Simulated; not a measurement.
**Electron scattering at the Σ3 (111) boundary in bcc Mo with Mn (substitutional)**

How much does the Σ3 (111) boundary in bcc Mo with Mn (substitutional) reflect electrons?

Calculated with an electronic-structure code; plane-wave DFT, PBE, PAW files; relaxation of a bicrystal slab with its lowest layers held; PAW set soft_1, in the first sound run; inputs show where later runs differ.

## 1. Set-up

The cell holds 21 atoms: 20 Mo and 1 Mn. Cell: a = 4.451 Å, b = 4.451 Å, c = 30.078 Å, α = 90.0°, β = 90.0°, γ = 120.0°. It derives from Mo. built on the (1 1 1) plane; 2 overlapping atoms removed and the grains opened by 0 Å. Vacuum lies along c.

## 2. Relaxing the bicrystal

The boundary is built by mirroring the lower grain in the boundary plane and removing any atoms that overlap; then the Mn is put in at the boundary. A thin bicrystal slab is relaxed first, with the lowest layers held and the upper grain free to shift and open.

input.yaml reads:

```yaml
crystal:
  lattice:
    - [4.4505300808, 0.0, 0.0]
    - [-2.2252650404, 3.8542721103, 0.0]
    - [0.0, 0.0, 30.0776736206]
  atoms:
    - { symbol: Mo, position: [0.0, 0.0, 0.1662362609] }
    - { symbol: Mo, position: [0.3333333333, 0.6666666667, 0.1964400812] }
    - { symbol: Mo, position: [0.6666666667, 0.3333333333, 0.2266439015] }
    - { symbol: Mo, position: [0.0, 0.0, 0.2568477218] }
    - { symbol: Mo, position: [0.3333333333, 0.6666666667, 0.2870515421] }
    - { symbol: Mo, position: [0.6666666667, 0.3333333333, 0.3172553623] }
    - { symbol: Mo, position: [0.0, 0.0, 0.3474591826] }
    - { symbol: Mo, position: [0.3333333333, 0.6666666667, 0.3776630029] }
    - { symbol: Mo, position: [0.6666666667, 0.3333333333, 0.4078668232] }
    - { symbol: Mn, position: [0.0, 0.0, 0.4380706435] }
    - { symbol: Mo, position: [0.3333333333, 0.6666666667, 0.498478284] }
    - { symbol: Mo, position: [0.0, 0.0, 0.5286821043] }
    - { symbol: Mo, position: [0.6666666667, 0.3333333333, 0.5588859246] }
    - { symbol: Mo, position: [0.3333333333, 0.6666666667, 0.5890897449] }
    - { symbol: Mo, position: [0.0, 0.0, 0.6192935652] }
    - { symbol: Mo, position: [0.6666666667, 0.3333333333, 0.6494973855] }
    - { symbol: Mo, position: [0.3333333333, 0.6666666667, 0.6797012058] }
    - { symbol: Mo, position: [0.0, 0.0, 0.709905026] }
    - { symbol: Mo, position: [0.6666666667, 0.3333333333, 0.7401088463] }
    - { symbol: Mo, position: [0.3333333333, 0.6666666667, 0.7703126666] }
    - { symbol: Mo, position: [0.0, 0.0, 0.8005164869] }
kpoints:
  mp_grid: { grid: [6, 6, 1] }
hamiltonian:
  xc: pbe
  pseudopotentials: { kind: paw, paw: { folder: soft_1 } }
scf:
  occupations: { method: fermi_dirac, width: 0.1 }
relax:
  f_tol: 0.03
  max_steps: 80
  constraints: [{ sites: [0, 1, 2, 3] }]
```

The run is started by

```bash
> dft run input.yaml --threads 4 --pin off --max-ram 15360MiB --backend cpu --events-out ev --progress --plain --runs-dir out
```

Numbers of over 12 decimals in the logs are rounded to 6 here.

Log:

```text
Engine: dft, x86_64-unknown-linux-gnu
Pseudopotentials: kind: paw
Pseudopotential: Mo, paw, valence charge 14, recommended cutoff 420 eV (normal), soft_1/Mo.paw
Pseudopotential: Mn, paw, valence charge 15, recommended cutoff 420 eV (normal), soft_1/Mn.paw
Functional definition: PBE
  parameter kappa = 0.804
  parameter beta = 0.066725
  exchange = pbe_x(kappa = kappa, mu = beta*pi^2/3)
  correlation = pbe_c(beta = beta)
Crystal: 21 atoms, lattice volume = 515.939 Å³
Basis set: ecut = 420 eV, 10151 PW (Γ), exchange–correlation on 60×60×432 points (8 copies of the dense FFT grid, shifted against one another)
Bands: 177, of which v1, the nominal top of the filled ones, is band 148 counted from 1 (147 counted from 0)
Symmetry: 6 space group operations
Space group: P3m1 (ITA 156), of the structure as read, at distance tolerance 8.0e-5 Å
k-points: 7 of 36 (time reversal used)
Non-local potential: Mo, projectors of the file, l = 0: 3, l = 1: 2, l = 2: 2, l = 3: 1
Non-local potential: Mn, projectors of the file, l = 0: 3, l = 1: 2, l = 2: 3, l = 3: 1
PAW form: soft (Blöchl's): semilocal exchange-correlation on the pseudo side does not see the compensation charge
PAW one-centre angular grid: Mo, 590 points (default); XC on 64 Gauss nodes
PAW one-centre angular grid: Mn, 590 points (default); XC on 64 Gauss nodes
Initial density: superposition of atomic densities (neutral atoms: chi_scale 0, normalization atom)
Initial wavefunctions: pseudopotential atomic-orbital guess
Functional: x = pbe(κ = 0.804, μ = 0.219515), c = pbe(β = 0.066725)
SCF iter   1: F=—  HF=-103030.291418 eV  |F-HF|=—  |Δ(HF+E_count)|=         —  Δρ=1.39e-1  dr2=4.17e2  ethr=3.10e-3  ⟨swp⟩=8.1  Hψ=5218  notcnv=0
preconditioner: auto → LDOS  [metal: Δε(μ)=0.054 eV  Ē_g=4.270 eV  σ=0.100 eV  W_gap=0.13  n_scr=124 (ndim 8)  ℏωp=18.4 eV  f_vac=0.279  D(μ)=14.52/eV (n_scr^D=110)  β→1.0]
SCF iter   2: F=—  HF=-103025.925120 eV  |F-HF|=—  |Δ(HF+E_count)|=    4.37e0  Δρ=1.58e-1  dr2=5.57e2  ethr=3.10e-3  ⟨swp⟩=6.4  Hψ=3694  notcnv=0  defer=2
SCF iter   3: F=—  HF=-103010.222950 eV  |F-HF|=—  |Δ(HF+E_count)|=    1.57e1  Δρ=5.15e-2  dr2=3.26e1  ethr=3.10e-3  ⟨swp⟩=4.4  Hψ=3087  notcnv=0
SCF iter   4: F=—  HF=-103009.487436 eV  |F-HF|=—  |Δ(HF+E_count)|=   7.36e-1  Δρ=9.20e-3  dr2=1.11e0  ethr=3.10e-3  ⟨swp⟩=2.6  Hψ=1544  notcnv=0  defer=1
SCF iter   5: F=—  HF=-103009.359158 eV  |F-HF|=—  |Δ(HF+E_count)|=   1.28e-1  Δρ=4.50e-3  dr2=2.26e-1  ethr=3.77e-4  ⟨swp⟩=2.9  Hψ=1999  notcnv=0
SCF iter   6: F=—  HF=-103009.352114 eV  |F-HF|=—  |Δ(HF+E_count)|=   7.04e-3  Δρ=2.13e-3  dr2=8.54e-2  ethr=7.67e-5  ⟨swp⟩=2.0  Hψ=1873  notcnv=0
SCF iter   7: F=—  HF=-103009.352235 eV  |F-HF|=—  |Δ(HF+E_count)|=   1.21e-4  Δρ=6.45e-4  dr2=9.18e-3  ethr=2.89e-5  ⟨swp⟩=1.4  Hψ=1283  notcnv=0
SCF iter   8: F=—  HF=-103009.353473 eV  |F-HF|=—  |Δ(HF+E_count)|=   1.24e-3  Δρ=5.38e-4  dr2=2.94e-3  ethr=3.11e-6  ⟨swp⟩=2.0  Hψ=1683  notcnv=0
SCF iter   9: F=—  HF=-103009.353459 eV  |F-HF|=—  |Δ(HF+E_count)|=   1.40e-5  Δρ=1.11e-4  dr2=2.35e-4  ethr=9.96e-7  ⟨swp⟩=2.0  Hψ=1698  notcnv=0
SCF iter  10: F=—  HF=-103009.353449 eV  |F-HF|=—  |Δ(HF+E_count)|=   1.08e-5  Δρ=1.14e-4  dr2=1.43e-4  ethr=7.98e-8  ⟨swp⟩=2.0  Hψ=1702  notcnv=0
SCF iter  11: F=—  HF=-103009.353447 eV  |F-HF|=—  |Δ(HF+E_count)|=   1.67e-6  Δρ=9.82e-5  dr2=9.01e-5  ethr=4.86e-8  ⟨swp⟩=1.4  Hψ=1244  notcnv=0
SCF iter  12: F=-103009.353444 eV  HF=-103009.353444 eV  |F-HF|=7.03e-7  |Δ(HF+E_count)|=   2.62e-6  Δρ=9.46e-6  dr2=1.08e-6  ethr=7.63e-9  ⟨swp⟩=3.0  Hψ=4025  notcnv=0
SCF 1 converged in 12 iterations: F = -103009.353444 eV  dr2 = 1.08e-6
  greatest PAW one-centre occupation: 1.000 electrons in one spin orbital (limit 2), on the Mn atom at site 9 (counted from 0), in its partial waves of l = 0
relax step   1: F+E_penalty+E_count = -103009.35344359 eV  Δ(F+E_penalty+E_count) = +0.000e0 eV  max|allowed force component| = 1.897e0 eV/Å  Δτ_max = 0.0000 Å  (12 SCF iters, dr2 threshold 2.25e-5 eV, accepted)
Initial density: handed on by an earlier stage of this run
Initial wavefunctions: those handed on with the density
SCF iter   1: F=—  HF=-103010.828355 eV  |F-HF|=—  |Δ(HF+E_count)|=         —  Δρ=2.33e-2  dr2=9.30e0  ethr=3.10e-3  ⟨swp⟩=5.9  Hψ=2958  notcnv=0
preconditioner: auto → LDOS  [metal: Δε(μ)=0.040 eV  Ē_g=3.703 eV  σ=0.100 eV  W_gap=0.10  n_scr=124 (ndim 8)  ℏωp=18.4 eV  f_vac=0.286  D(μ)=18.93/eV (n_scr^D=138)  β→1.0]
SCF iter   2: F=—  HF=-103010.610997 eV  |F-HF|=—  |Δ(HF+E_count)|=   2.17e-1  Δρ=7.37e-3  dr2=8.90e-1  ethr=3.10e-3  ⟨swp⟩=2.0  Hψ=1546  notcnv=0
SCF iter   3: F=—  HF=-103010.573760 eV  |F-HF|=—  |Δ(HF+E_count)|=   3.72e-2  Δρ=4.95e-3  dr2=3.06e-1  ethr=3.02e-4  ⟨swp⟩=2.7  Hψ=2108  notcnv=0
SCF iter   4: F=—  HF=-103010.542860 eV  |F-HF|=—  |Δ(HF+E_count)|=   3.09e-2  Δρ=8.52e-4  dr2=1.04e-2  ethr=1.04e-4  ⟨swp⟩=2.4  Hψ=1831  notcnv=0
SCF iter   5: F=—  HF=-103010.543112 eV  |F-HF|=—  |Δ(HF+E_count)|=   2.52e-4  Δρ=3.27e-4  dr2=1.30e-3  ethr=3.51e-6  ⟨swp⟩=2.7  Hψ=2021  notcnv=0
SCF iter   6: F=—  HF=-103010.543136 eV  |F-HF|=—  |Δ(HF+E_count)|=   2.39e-5  Δρ=1.22e-4  dr2=1.68e-4  ethr=4.39e-7  ⟨swp⟩=2.0  Hψ=1765  notcnv=0
SCF iter   7: F=-103010.543113 eV  HF=-103010.543137 eV  |F-HF|=2.44e-5  |Δ(HF+E_count)|=   9.14e-7  Δρ=4.90e-5  dr2=3.47e-5  ethr=3.39e-8  ⟨swp⟩=3.0  Hψ=4665  notcnv=0
SCF 2 converged in 7 iterations: F = -103010.543113 eV  dr2 = 3.47e-5
relax step   2: F+E_penalty+E_count = -103010.54311292 eV  Δ(F+E_penalty+E_count) = -1.190e0 eV  max|allowed force component| = 1.096e0 eV/Å  Δτ_max = 0.1944 Å  (7 SCF iters, dr2 threshold 1.00e-4 eV, accepted)
SCF iter   1: F=—  HF=-103011.488200 eV  |F-HF|=—  |Δ(HF+E_count)|=         —  Δρ=2.53e-2  dr2=1.54e1  ethr=3.10e-3  ⟨swp⟩=5.4  Hψ=2907  notcnv=0
preconditioner: auto → LDOS  [metal: Δε(μ)=0.019 eV  Ē_g=3.711 eV  σ=0.100 eV  W_gap=0.05  n_scr=124 (ndim 8)  ℏωp=18.4 eV  f_vac=0.287  D(μ)=18.14/eV (n_scr^D=138)  β→1.0]
SCF iter   2: F=—  HF=-103011.242380 eV  |F-HF|=—  |Δ(HF+E_count)|=   2.46e-1  Δρ=7.83e-3  dr2=9.06e-1  ethr=3.10e-3  ⟨swp⟩=2.0  Hψ=1555  notcnv=0
SCF iter   3: F=—  HF=-103011.218707 eV  |F-HF|=—  |Δ(HF+E_count)|=   2.37e-2  Δρ=6.45e-3  dr2=4.13e-1  ethr=3.07e-4  ⟨swp⟩=3.9  Hψ=2119  notcnv=0  defer=1
SCF iter   4: F=—  HF=-103011.178309 eV  |F-HF|=—  |Δ(HF+E_count)|=   4.04e-2  Δρ=1.49e-3  dr2=2.72e-2  ethr=1.40e-4  ⟨swp⟩=1.9  Hψ=1571  notcnv=0
SCF iter   5: F=—  HF=-103011.175744 eV  |F-HF|=—  |Δ(HF+E_count)|=   2.57e-3  Δρ=5.12e-4  dr2=2.06e-3  ethr=9.21e-6  ⟨swp⟩=2.3  Hψ=1877  notcnv=0
SCF iter   6: F=—  HF=-103011.175573 eV  |F-HF|=—  |Δ(HF+E_count)|=   1.71e-4  Δρ=1.10e-4  dr2=1.62e-4  ethr=6.99e-7  ⟨swp⟩=2.0  Hψ=1675  notcnv=0
SCF iter   7: F=-103011.175542 eV  HF=-103011.175561 eV  |F-HF|=1.90e-5  |Δ(HF+E_count)|=   1.21e-5  Δρ=5.36e-5  dr2=2.23e-5  ethr=2.54e-8  ⟨swp⟩=3.0  Hψ=4610  notcnv=0
SCF 3 converged in 7 iterations: F = -103011.175542 eV  dr2 = 2.23e-5
relax step   3: F+E_penalty+E_count = -103011.17554224 eV  Δ(F+E_penalty+E_count) = -6.324e-1 eV  max|allowed force component| = 6.861e-1 eV/Å  Δτ_max = 0.1988 Å  (7 SCF iters, dr2 threshold 7.50e-5 eV, accepted)
[... from here on, the SCF cycles and remarks between the steps are left out ...]
relax step   4: F+E_penalty+E_count = -103011.50950460 eV  Δ(F+E_penalty+E_count) = -3.340e-1 eV  max|allowed force component| = 4.089e-1 eV/Å  Δτ_max = 0.1946 Å  (7 SCF iters, dr2 threshold 1.00e-4 eV, accepted)
relax step   5: F+E_penalty+E_count = -103011.78186008 eV  Δ(F+E_penalty+E_count) = -2.724e-1 eV  max|allowed force component| = 2.704e-1 eV/Å  Δτ_max = 0.2000 Å  (6 SCF iters, dr2 threshold 5.94e-5 eV, accepted)
relax step   6: F+E_penalty+E_count = -103011.95614440 eV  Δ(F+E_penalty+E_count) = -1.743e-1 eV  max|allowed force component| = 1.164e-1 eV/Å  Δτ_max = 0.1945 Å  (7 SCF iters, dr2 threshold 2.60e-5 eV, accepted)
relax step   7: F+E_penalty+E_count = -103012.05314090 eV  Δ(F+E_penalty+E_count) = -9.700e-2 eV  max|allowed force component| = 1.132e-1 eV/Å  Δτ_max = 0.1945 Å  (8 SCF iters, dr2 threshold 2.51e-6 eV, accepted)
relax step   8: F+E_penalty+E_count = -103012.06752499 eV  Δ(F+E_penalty+E_count) = -1.438e-2 eV  max|allowed force component| = 1.068e-1 eV/Å  Δτ_max = 0.1203 Å  (8 SCF iters, dr2 threshold 2.37e-6 eV, accepted)
relax step   9: F+E_penalty+E_count = -103012.06664327 eV  Δ(F+E_penalty+E_count) = +8.817e-4 eV  max|allowed force component| = 1.143e-1 eV/Å  Δτ_max = 0.0566 Å  (5 SCF iters, dr2 threshold 1.02e-5 eV, rejected (line search))
relax step  10: F+E_penalty+E_count = -103012.06880515 eV  Δ(F+E_penalty+E_count) = -1.280e-3 eV  max|allowed force component| = 1.331e-1 eV/Å  Δτ_max = 0.0283 Å  (7 SCF iters, accepted)
relax step  11: F+E_penalty+E_count = -103012.06969206 eV  Δ(F+E_penalty+E_count) = -8.869e-4 eV  max|allowed force component| = 1.443e-2 eV/Å  Δτ_max = 0.0090 Å  (4 SCF iters, dr2 threshold 1.58e-5 eV, accepted)
iter 1 solved again at ethr=4.35e-9 eV; its pass at ethr=3.10e-3 eV (dr2=1.28e-5 eV) is discarded
SCF iter   1: F=—  HF=-103012.069647 eV  |F-HF|=—  |Δ(HF+E_count)|=         —  Δρ=3.22e-5  dr2=1.28e-5  ethr=4.35e-9  ⟨swp⟩=1.7  Hψ=2949  notcnv=0
preconditioner: auto → LDOS  [metal: Δε(μ)=0.041 eV  Ē_g=3.866 eV  σ=0.100 eV  W_gap=0.10  n_scr=124 (ndim 8)  ℏωp=18.4 eV  f_vac=0.314  D(μ)=19.22/eV (n_scr^D=138)  β→1.0]
SCF iter   2: F=—  HF=-103012.069704 eV  |F-HF|=—  |Δ(HF+E_count)|=   5.70e-5  Δρ=3.09e-5  dr2=1.12e-5  ethr=4.34e-9  ⟨swp⟩=2.0  Hψ=2207  notcnv=0
SCF iter   3: F=—  HF=-103012.069702 eV  |F-HF|=—  |Δ(HF+E_count)|=   1.78e-6  Δρ=3.34e-6  dr2=1.29e-7  ethr=3.79e-9  ⟨swp⟩=2.0  Hψ=2030  notcnv=0
SCF iter   4: F=-103012.069702 eV  HF=-103012.069702 eV  |F-HF|=6.69e-9  |Δ(HF+E_count)|=   1.71e-8  Δρ=8.11e-7  dr2=1.06e-8  ethr=3.39e-11  ⟨swp⟩=5.0  Hψ=4079  notcnv=0
SCF 12 converged in 4 iterations: F = -103012.069702 eV  dr2 = 1.06e-8
relax step  12: F+E_penalty+E_count = -103012.06970201 eV  Δ(F+E_penalty+E_count) = -9.954e-6 eV  max|allowed force component| = 1.485e-2 eV/Å  Δτ_max = 0.0000 Å  (4 SCF iters, accepted)
SCF converged after 4 iterations
Free energy (F): -103012.069702 eV
Harris-Foulkes:  -103012.069702 eV  (|F-HF|=6.69e-9)
Internal energy: -103011.450810 eV  (E = F + TS)
E sigma→0 (E₀):  -103011.760256 eV
Entropy (-TS):   -0.618892 eV (-29.471 meV/atom)
Fermi energy:    11.719836 eV
--- Per-component energies (eV) ---
  E_band       = -3944.741882
  E_kinetic    = 8747.815137
  E_local      = -324390.023660  (includes V_loc(G=0)·N_el)
  E_nonlocal   = 3426.960638
  E_hartree    = 158167.766991
  E_xc         = -3624.141365
  E_vxc        = -4520.712342  (∫ρ·V_xc dr)
  E_paw        = -65563.013842  (= ΣΔE_a)
  E_vpaw       = -3544.275279  (= ΣTr[D̂ρ^β])
  E_aug_tail   = 0.001096  (compensation charges beyond the density's cutoff)
  E_ewald      = 120223.184196
  E_smearing   = -0.618892  (= −TS)
  E_closure    = -0.000000  (closes the sum)
  Σ components = -103012.069702   (vs F -103012.069702, Δ=0.00e0)
--- Forces (eV/Å), atoms counted from 1 ---
  atom   1  Mo     0.00000000     0.00000000     1.93910545
  atom   2  Mo     0.00000000    -0.00000000    -0.05655163
  atom   3  Mo    -0.00000000    -0.00000000    -0.88325281
  atom   4  Mo    -0.00000000    -0.00000000    -1.01166477
  atom   5  Mo    -0.00000000     0.00000000     0.01485020
  atom   6  Mo     0.00000000     0.00000000    -0.00652820
  atom   7  Mo    -0.00000000     0.00000000     0.00542914
  atom   8  Mo     0.00000000    -0.00000000    -0.00290783
  atom   9  Mo     0.00000000     0.00000000     0.00007968
  atom  10  Mn     0.00000000    -0.00000000    -0.00238762
  atom  11  Mo     0.00000000    -0.00000000     0.00330828
  atom  12  Mo    -0.00000000     0.00000000    -0.01391525
  atom  13  Mo     0.00000000     0.00000000     0.00015347
  atom  14  Mo    -0.00000000     0.00000000     0.01291756
  atom  15  Mo     0.00000000    -0.00000000     0.00296016
  atom  16  Mo     0.00000000     0.00000000    -0.00099293
  atom  17  Mo     0.00000000    -0.00000000    -0.00043079
  atom  18  Mo     0.00000000     0.00000000     0.00074226
  atom  19  Mo     0.00000000    -0.00000000     0.00262272
  atom  20  Mo     0.00000000    -0.00000000     0.00166559
  atom  21  Mo     0.00000000     0.00000000    -0.00516700
  max |Σ_I F_I| component: 3.57e-5 eV/Å
--- Relaxed structure (12 steps of the walk, 11 accepted, 0 SCFs on fresh bases) ---
  F+E_penalty+E_count = -103012.06970201 eV   max|allowed force component| = 1.485e-2 eV/Å
  atoms:
    - { symbol: Mo, position: [0, 4.195854223681496e-19, 0.1662362609] }
    - { symbol: Mo, position: [0.333333, 0.666667, 0.1964400812] }
    - { symbol: Mo, position: [0.666667, 0.333333, 0.226644] }
    - { symbol: Mo, position: [0, 4.195854223681496e-19, 0.2568477218] }
    - { symbol: Mo, position: [0.333333, 0.666667, 0.287405] }
    - { symbol: Mo, position: [0.666667, 0.333333, 0.317369] }
    - { symbol: Mo, position: [1.4182308378623466e-19, 4.1958542236814816e-19, 0.347623] }
    - { symbol: Mo, position: [0.333333, 0.666667, 0.379168] }
    - { symbol: Mo, position: [0.666667, 0.333333, 0.419320] }
    - { symbol: Mn, position: [-1.2145710651843799e-17, 4.195854223681448e-19, 0.424052] }
    - { symbol: Mo, position: [0.333333, 0.666667, 0.469226] }
    - { symbol: Mo, position: [-2.4587736740770747e-17, 4.195854223681484e-19, 0.500302] }
    - { symbol: Mo, position: [0.666667, 0.333333, 0.530021] }
    - { symbol: Mo, position: [0.333333, 0.666667, 0.559273] }
    - { symbol: Mo, position: [-2.488218697769897e-17, 4.1958542236814884e-19, 0.590574] }
    - { symbol: Mo, position: [0.666667, 0.333333, 0.621002] }
    - { symbol: Mo, position: [0.333333, 0.666667, 0.652309] }
    - { symbol: Mo, position: [-2.399914067184264e-17, 4.1958542236814864e-19, 0.682205] }
    - { symbol: Mo, position: [0.666667, 0.333333, 0.716533] }
    - { symbol: Mo, position: [0.333333, 0.666667, 0.740538] }
    - { symbol: Mo, position: [-3.095021638132205e-17, 4.195854223681479e-19, 0.764793] }
```

It took 2.3 min on 4 threads of Intel Xeon Platinum 8259CL at 2.50GHz (Skylake/Cascade Lake), shared host; peak memory 2.1 GiB.

This run has no spin polarisation, although Mn can carry a moment.

Step by step:

```
step  energy less that of the first step (eV)  largest force component (eV/Å)
   1                                   0.0000                          1.8970
   2                                  -1.1897                          1.0958
   3                                  -1.8221                          0.6861
   4                                  -2.1561                          0.4089
   5                                  -2.4284                          0.2704
   6                                  -2.6027                          0.1164
   7                                  -2.6997                          0.1132
   8                                  -2.7141                          0.1068
   9                                  -2.7132                          0.1143
  10                                  -2.7154                          0.1331
  11                                  -2.7162                          0.0144
  12                                  -2.7163                          0.0149
```

Relaxation step 9 was tried and not accepted.

The run keeps the 6 symmetry operations that it works with, so distortions that break them were not tested.

The atoms that moved most (Å):

```
atom     dx     dy      dz  length
Mo21  0.000  0.000  -1.074   1.074
Mo14  0.000  0.000  -0.897   0.897
Mo20  0.000  0.000  -0.896   0.896
Mo11  0.000  0.000  -0.880   0.880
Mo13  0.000  0.000  -0.868   0.868
Mo15  0.000  0.000  -0.864   0.864
Mo16  0.000  0.000  -0.857   0.857
Mo12  0.000  0.000  -0.854   0.854
```

This step gave:

| Quantity | Value |
| --- | --- |
| free energy | -103012.0697 eV |
| energy at zero smearing | -103011.7603 eV |
| Fermi energy | 11.72 eV |

The largest force component on a free atom ends at 0.015 eV/Å, under the tolerance of 0.03, after 12 steps.

(Part 1 of 2 ends here.)

[Logs are printed without paths, hosts, clocks, repeated set-up lines and the standing remarks that a program may print on its own settings, such as how far it seeks lower states.]

[Hosts, paths, dates, database ids (printed as entryN), source tags and the programs' standing remarks are cut or masked in the printed files.]
